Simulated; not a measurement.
# From HSE06 to G0W0: Ti2CO2/Ti2CO2 (MXene bilayer), part 2 of 2

Aim: the quasiparticle gap of Ti2CO2/Ti2CO2 (MXene bilayer), starting from HSE06.

HSE06, then G0W0 on it, plane waves, PAW. Known limits of the many-body steps: finite bands, screening cutoff and k mesh; no spin-orbit coupling in G0W0; screening cutoff under 40 eV.

So far. Step 2 (HSE06 levels on the mesh and at listed points): Over mesh and listed points the gap is 0.819 eV, from k = Γ to k = (0.500, 0.000, 0.000). The least direct gap found is 1.317 eV, at k = Γ. The program's warnings for this run: metallic iterate.

In doubt: masses and optical values from hybrid runs of this build are listed as unsure (step 3), which bears on the screening that GW takes from such a start.

### Step 3. One-shot GW

G0W0 replaces the xc potential by a self-energy built once from the orbitals of the start. Levels are corrected in the window of bands that the input names, at points of the mesh.

This step: G0W0 on HSE06, plane waves, PAW; PAW set soft_1.

Input file input.yaml:

```yaml
crystal:
  lattice:
    - [2.9853103339, 0.0, 0.0]
    - [-1.4926551669, 2.5853545873, 0.0]
    - [0.0, 0.0, 45.5]
  atoms:
    - { symbol: C, position: [0.0, 0.0, 0.425971892] }
    - { symbol: Ti, position: [0.3333333333, 0.6666666667, 0.4543806362] }
    - { symbol: Ti, position: [0.6666666667, 0.3333333333, 0.3975927658] }
    - { symbol: O, position: [0.6666666667, 0.3333333333, 0.4740695029] }
    - { symbol: O, position: [0.3333333333, 0.6666666667, 0.3776272809] }
    - { symbol: C, position: [0.6666666667, 0.3333333333, 0.5740211048] }
    - { symbol: Ti, position: [0.3333333333, 0.6666666667, 0.6024019226] }
    - { symbol: Ti, position: [0.0, 0.0, 0.5456576763] }
    - { symbol: O, position: [0.0, 0.0, 0.6223727191] }
    - { symbol: O, position: [0.3333333333, 0.6666666667, 0.5258329942] }
  periodic: [true, true, false]
kpoints:
  mp_grid: { grid: [6, 6, 1] }
hamiltonian:
  xc: hse06
  pseudopotentials: { kind: paw, paw: { folder: soft_1 } }
scf:
  occupations: { method: fixed }
gw:
  n_empty_bands: 151
  ecut_chi: 33
  qp_bands: [v3, c3]
  qp_kpoints: band_edges
  screening: { model: contour_deformation }
```

Started as:

```console
$ dft run input.yaml --threads 4 --pin off --max-ram 17510MiB --backend cpu --events-out ev --progress --plain --runs-dir out
```

Numbers of over 12 decimals in the logs are rounded to 6 here.

Output:

```text
[...]
Crystal: 10 atoms, lattice volume = 351.173 Å³
Basis set: ecut = 420 eV, 6669 PW (Γ)
Bands: 50, of which v1, the nominal top of the filled ones, is band 40 counted from 1 (39 counted from 0)
Symmetry: 6 space group operations
[...]
k-points: 7 of 36 (time reversal used)
[...]
SCF iter  19: F=-12780.604036 eV  HF=-12780.604036 eV  |F-HF|=1.04e-7  |Δ(HF+E_count)|=   1.51e-7  Δρ=4.98e-6  dr2=1.38e-7  ethr=2.52e-9  ⟨swp⟩=2.6  Hψ=776  notcnv=0
SCF 1 stopped early in 19 iterations: F = -12780.604036 eV  dr2 = 1.38e-7
[...]
Frozen-core exchange: fock
SCF iter   1: F=—  HF=-12778.685603 eV  |F-HF|=—  |Δ(HF+E_count)|=         —  Δρ=1.79e-2  dr2=1.59e0  ethr=1.72e-9  ⟨swp⟩=13.6  Hψ=3328  notcnv=0
[...]
SCF iter  10: F=-12778.347004 eV  HF=-12778.347056 eV  |F-HF|=5.28e-5  |Δ(HF+E_count)|=   3.21e-5  Δρ=5.11e-5  dr2=8.26e-5  ethr=1.72e-9  ⟨swp⟩=5.0  Hψ=1230  notcnv=0
SCF 2 stopped early in 10 iterations: F = -12778.347004 eV  dr2 = 8.26e-5
[...]
hybrid outer 1: dexx = +9.592e-2 eV, tail = 3.41e-4 eV
[...]
Frozen-core exchange: fock
SCF iter   1: F=—  HF=-12778.345442 eV  |F-HF|=—  |Δ(HF+E_count)|=         —  Δρ=1.14e-4  dr2=9.53e-5  ethr=2.13e-6  ⟨swp⟩=3.6  Hψ=825  notcnv=0
[...]
SCF iter   7: F=-12778.345448 eV  HF=-12778.345448 eV  |F-HF|=2.06e-8  |Δ(HF+E_count)|=   1.94e-7  Δρ=2.76e-6  dr2=2.54e-8  ethr=2.75e-11  ⟨swp⟩=7.0  Hψ=1202  notcnv=0
SCF 3 converged in 7 iterations: F = -12778.345448 eV  dr2 = 2.54e-8
[...]
NSCF: frozen V_eff on 7 k-points
Exchange-term sweep: 0 of 7 (spin, k) points
Exchange-term sweep: 1 of 7 (spin, k) points
Exchange-term sweep: 2 of 7 (spin, k) points
Exchange-term sweep: 3 of 7 (spin, k) points
Exchange-term sweep: 4 of 7 (spin, k) points
Exchange-term sweep: 5 of 7 (spin, k) points
Exchange-term sweep: 6 of 7 (spin, k) points
Exchange-term sweep: 7 of 7 (spin, k) points
G₀W₀ screening: q 1/7
[... further progress lines ...]
[...]
Free energy (F): -12778.345450 eV
Frozen-core exchange: fock
[...]
Internal energy: -12778.345450 eV  (E = F + TS)
E sigma→0 (E₀):  -12778.345450 eV
Fermi energy:    -6.237398 eV
[...]
--- Band table (eV; the first three rows and the last of 7) ---
  k-point 0: bands = [... 36 lower, -6.4470, -6.4470, -6.2374, -6.2374, -4.9200, -4.9200, -4.7238, -4.7238, ... 1 higher]
  k-point 1: bands = [... 36 lower, -7.7136, -7.5640, -7.4903, -7.3589, -4.8935, -4.6921, -4.0479, -3.8497, ... 1 higher]
  k-point 2: bands = [... 36 lower, -8.6391, -8.4376, -8.2490, -8.0470, -5.2308, -5.0177, -3.6130, -3.5606, ... 1 higher]
  k-point 6: bands = [... 36 lower, -9.9234, -9.9132, -9.7135, -9.6866, -4.2413, -4.0533, -3.7119, -3.6894, ... 1 higher]
  the weakly bound empty levels are not read free of the cell's end (exact_exchange)
  guard bands above this table: 5 of the run's 50 bands. The solve was not asked for them (output.publish_guard_bands: true or output.eigenvalues: true publishes all)
--- G₀W₀: contour deformation, 7 samples at zero and on the imaginary axis and 2 off it, 36 q-points, 151 empty bands' worth ---
  eigenvalues of the whole cell's RPA ε∞ on this k-mesh (on a slab, of 1 + 4πα/V) = 1.2225, 5.3701, 5.3701; static W/v taken at q = 0 is 0.342343
  bands read: the sum over 191 bands ends inside a degenerate multiplet in 1 slot, whose members it reads at an even weight; the widest, k=0: bands 191 to 192 (counted from 1) at 1/2 each
  gw.qp_kpoints: band_edges: 5 of 7 stored k-points solved, in 1 pass; an edge of the gap read off the rows below is read off those points alone
    valence top: of the k-points left out ik 4 came nearest to being solved in a further pass, in band 40 (counted from 1, as in the quasiparticle table): it holds the edge there only if its correction is more favourable than any solved in that band by at least 1.922 eV; those differ by 0.111 eV
    conduction bottom: of the k-points left out ik 4 came nearest to being solved in a further pass, in band 41 (counted from 1, as in the quasiparticle table): it holds the edge there only if its correction is more favourable than any solved in that band by at least 0.660 eV; those differ by 0.199 eV
  `?` marks the rows in doubt; gw_qp.tsv's column doubts and the gw_qp event give each row's grounds
    ik  band        ε_KS         Σx   Σc(E_QP)       V_xc       Z   E_QP_lin       E_QP  E_QP is
     0    38     -6.4470   -19.6559     1.9117   -18.6280  0.7543    -5.5802    -5.5632  root
     0    39     -6.2374   -19.6434     1.9074   -18.6228  0.7545    -5.3678    -5.3506  root
     0    40     -6.2374   -19.6434     1.9074   -18.6228  0.7545    -5.3678    -5.3506  root
     0    41     -4.9200   -13.1864    -5.2547   -19.6217  0.7284    -3.6434    -3.7393  root
     0    42     -4.9200   -13.1864    -5.2547   -19.6217  0.7284    -3.6434    -3.7393  root
     0    43     -4.7238   -13.1954    -5.2492   -19.6278  0.7285    -3.4441    -3.5407  root
     1    38     -7.5640   -18.9463     1.6321   -18.2276  0.7452    -6.6701    -6.6506  root
     1    39     -7.4903   -21.1342     2.8545   -19.0620  0.7472    -6.7233    -6.7079  root
     1    40     -7.3589   -18.9383     1.6257   -18.2291  0.7456    -6.4613    -6.4424  root
     1    41     -4.8935   -13.1608    -4.9393   -19.1792  0.7309    -3.7422    -3.8144  root
     1    42     -4.6921   -13.1650    -4.9401   -19.1865  0.7308    -3.5379    -3.6106  root
     1    43     -4.0479   -13.2483    -5.7665   -20.1613  0.7131    -2.8098    -2.9014  root
     2    38     -8.4376   -20.7190     2.8468   -18.7107  0.7379    -7.6180    -7.5991  root
     2    39     -8.2490   -19.1948     2.1748   -17.9206  0.7406    -7.3695    -7.3484  root
     2    40     -8.0470   -19.1868     2.1722   -17.9177  0.7414    -7.1643    -7.1440  root
     2    41     -5.2308   -13.3862    -4.3990   -18.7922  0.7373    -4.1667    -4.2238  root
     2    42     -5.0177   -13.3885    -4.4113   -18.8101  0.7371    -3.9494    -4.0075  root
     2    43     -3.6130   -13.4506    -6.1105   -20.7604  0.7081    -2.3029    -2.4137  root ?
     3    38     -8.5447   -20.8472     3.0985   -18.5347  0.7392    -7.7750    -7.7586  root
     3    39     -8.2488   -19.5900     2.4770   -17.9775  0.7429    -7.4034    -7.3843  root
     3    40     -8.0472   -19.5845     2.4763   -17.9749  0.7431    -7.1994    -7.1804  root
     3    41     -5.4183   -13.4305    -4.2122   -18.6238  0.7400    -4.3901    -4.4371  root
     3    42     -5.2012   -13.4269    -4.2322   -18.6398  0.7398    -4.1686    -4.2207  root
     3    43     -3.7432   -12.9491    -5.9905   -20.0161  0.7084    -2.5869    -2.6668  root
     6    38     -9.9132   -22.3459     3.6384   -19.5059  0.7149    -9.1356    -9.1148  root
     6    39     -9.7135   -22.3284     3.6417   -19.5131  0.7194    -8.9083    -8.8872  root
     6    40     -9.6866   -22.5525     3.6552   -19.7029  0.7171    -8.9017    -8.8811  root
     6    41     -4.2413   -13.2345    -5.6672   -20.0440  0.7195    -3.0069    -3.0991  root
     6    42     -4.0533   -13.2375    -5.6586   -20.0420  0.7196    -2.8149    -2.9074  root
     6    43     -3.7119   -12.7059    -6.2077   -20.0282  0.7085    -2.5135    -2.5973  root
```

Run time: 7.1 min. Hardware: 4 threads of Arm Neoverse V1, shared host; peak memory 8.5 GiB.

Numbers from this step:

```
bands summed                                    : 191
plane waves in the screening matrix             : 193
q-points in the mesh                            : 36
G0W0 gap over the corrected points              : 0.9135 eV
k of the valence top                            : 0, 0, 0
k of the conduction bottom                      : 0, -0.5, 0
starting gap on the mesh                        : 0.8191 eV
Z at the valence top                            : 0.7545
Z at the conduction bottom                      : 0.7400
least direct G0W0 gap over the corrected points : 1.611 eV
```

Over 5 of 7 irreducible mesh points the G0W0 gap is 0.914 eV, from k = Γ to k = (0.000, -0.500, 0.000). The HSE06 gap of this run on the mesh is 0.819 eV. The two states that bound the G0W0 gap lie that far apart at the start, so the correction of the gap is 0.914 − 0.819 = +0.095 eV. The program's warnings for this run: metallic iterate. The program marks 1 of the 30 corrected levels as in doubt (energies apart, Σc rises), neither edge state among them.

Labels follow the order of the start: v1 is the top filled band, c1 the lowest empty one; levels that stay degenerate share a row, the window can cut a multiplet, doubted levels are not marked in this list, bands outside the window were not corrected, and the list may be a part of the corrected levels. Levels before and after the correction, in eV, zero at the valence-band top of each column:

```tsv
	conduction bottom	valence top
HSE06	0.82	0.00
G0W0	0.91	0.00
```

```tsv
	level	occupation	energy (eV)
HSE06	Γ v3	2	-0.210
HSE06	Γ v2-v1	2	0.000
HSE06	Γ c1-c2	0	1.317
HSE06	Γ c3	0	1.514
HSE06	(0 -0.5 0) v3	2	-2.307
HSE06	(0 -0.5 0) v2	2	-2.011
HSE06	(0 -0.5 0) v1	2	-1.810
HSE06	(0 -0.5 0) c1	0	0.819
HSE06	(0 -0.5 0) c2	0	1.036
HSE06	(0 -0.5 0) c3	0	2.494
G0W0	Γ v3	2	-0.213
G0W0	Γ v2-v1	2	0.000
G0W0	Γ c1-c2	0	1.611
G0W0	Γ c3	0	1.810
G0W0	(0 -0.5 0) v3	2	-2.408
G0W0	(0 -0.5 0) v2	2	-2.034
G0W0	(0 -0.5 0) v1	2	-1.830
G0W0	(0 -0.5 0) c1	0	0.914
G0W0	(0 -0.5 0) c2	0	1.130
G0W0	(0 -0.5 0) c3	0	2.684
```

The parts of the quasiparticle energy for the two states that bound the G0W0 gap, in eV on the run's own scale (QP = start + Σx + Σc − Vxc, with Σc at the quasiparticle energy):

```tsv
edge	k	band	start	Σx	Σc	Vxc	Z	QP
valence top	Γ	39	−6.237	−19.643	1.907	−18.623	0.754	−5.351
conduction bottom	(0.000, -0.500, 0.000)	41	−5.418	−13.431	−4.212	−18.624	0.740	−4.437
```

For a hybrid start, Vxc holds its share of exact exchange.

### Step 4. Side by side

Each gap is the least one over the points named; times are wall times on shared hosts, not benchmarks. A G0W0 time includes the run's own self-consistent start. Runs with listed points see these and the mesh alone, so an edge that moves elsewhere is missed. Symmetry makes (0.500, 0.000, 0.000) and (0.000, -0.500, 0.000) one point.

```tsv
level	mesh	files, cutoff	bands summed, screening	points	gap (eV)	valence top	conduction bottom	least direct gap (eV)	time
HSE06	6×6×1	soft_1 PAW, 420 eV	-	mesh and listed points	0.819	Γ	(0.500, 0.000, 0.000)	1.317	3 min
G0W0@HSE06	6×6×1	soft_1 PAW, 420 eV	191, 33 eV	5 of 7 irreducible mesh points	0.914	Γ	(0.000, -0.500, 0.000)	1.611	7.1 min
```

### Step 5. What came out

* HSE06 gap over mesh and listed points: 0.819 eV, from k = Γ to k = (0.500, 0.000, 0.000)
* G0W0@HSE06 gap over 5 of 7 irreducible mesh points: 0.914 eV, from k = Γ to k = (0.000, -0.500, 0.000)
* GW settings: 6×6×1 mesh, 151 empty bands, screening to 33 eV, PAW set soft_1 files
* known limits: finite bands, screening cutoff and k mesh; no spin-orbit coupling in G0W0; screening cutoff under 40 eV

In words: Over 5 of 7 irreducible mesh points the G0W0 gap is 0.914 eV, from k = Γ to k = (0.000, -0.500, 0.000). The HSE06 gap of this run on the mesh is 0.819 eV. The two states that bound the G0W0 gap lie that far apart at the start, so the correction of the gap is 0.914 − 0.819 = +0.095 eV. The valence state moves by −5.351 − (−6.237) = +0.886 eV and the conduction state by −4.437 − (−5.418) = +0.981 eV, on the run's own scale; how far single levels stand from their limit in bands is not shown. Both edges that HSE06 shows over mesh and listed points lie at k points where levels were corrected. Levels at other points were not corrected, so a lower G0W0 gap elsewhere in the zone is not ruled out. No second run with other bands and screening cutoff is shown, so the distance to the basis limit is not known. On another start, G0W0@PBEsol runs of this series (6×6×1 mesh, soft_1 PAW; not shown as steps) give 0.801 eV with 171 bands and 30 eV and 0.863 eV with 365 bands and 55 eV. The program doubts an edge level of G0W0@PBEsol with 171 bands (6×6×1, soft_1 PAW). The program doubts an edge level of G0W0@PBEsol with 365 bands (6×6×1, soft_1 PAW). G0W0 on other starts in this series, not shown as steps and not all at these settings: 0.801 eV on PBEsol (6×6×1, soft_1 PAW, 171 bands, 30 eV). The program doubts an edge level of G0W0@PBEsol with 171 bands (6×6×1, soft_1 PAW). Two runs of this series at another level, not shown as steps, test spin-orbit coupling. PBEsol+SOC against PBEsol: 0.118 − 0.126 = −0.008 eV, with the same mesh, set of files (read in its fully relativistic form for the spin-orbit run) and cutoff, and both edges at the same k points. The spin-orbit run sees mesh and listed points alone, so its gap is an upper bound: the coupling can move an edge off these points, the more so as this crystal has no centre of inversion, and the change over the zone, its sign included where it is small, is not known. What spin-orbit coupling does to the G0W0 levels was not computed, so no sum with the G0W0 gap is formed. For the G0W0 step: the program's warnings for this run: metallic iterate. The program marks 1 of the 30 corrected levels as in doubt (energies apart, Σc rises), neither edge state among them. The G0W0 runs are scalar-relativistic. No pair of G0W0 runs that differ in the mesh alone is shown (6×6×1 is a supercell whose nearest images lie 18 Å apart), so the error from the mesh is not known here. G0W0 is shown with one set of atomic data (soft_1 PAW), so the error from the files is not known here. A screening cutoff under 40 eV is crude: G0W0@HSE06 with 191 bands at 33 eV.

[Paths, hosts, dates, memory and timing lines, banners, echoed tables and standing remarks are left out of the program output.]

[Logs are printed without paths, hosts, clocks, repeated set-up lines and the standing remarks that a program may print on its own settings, such as how far it seeks lower states.]

[Runs of the session that timed out or met a known fault of the program may be left out.]

[Cells called generated may have been cut or substituted from an entry of the Crystallography Open Database or the Materials Project.]

[Hosts, paths, dates, database ids (printed as entryN), source tags and the programs' standing remarks are cut or masked in the printed files.]
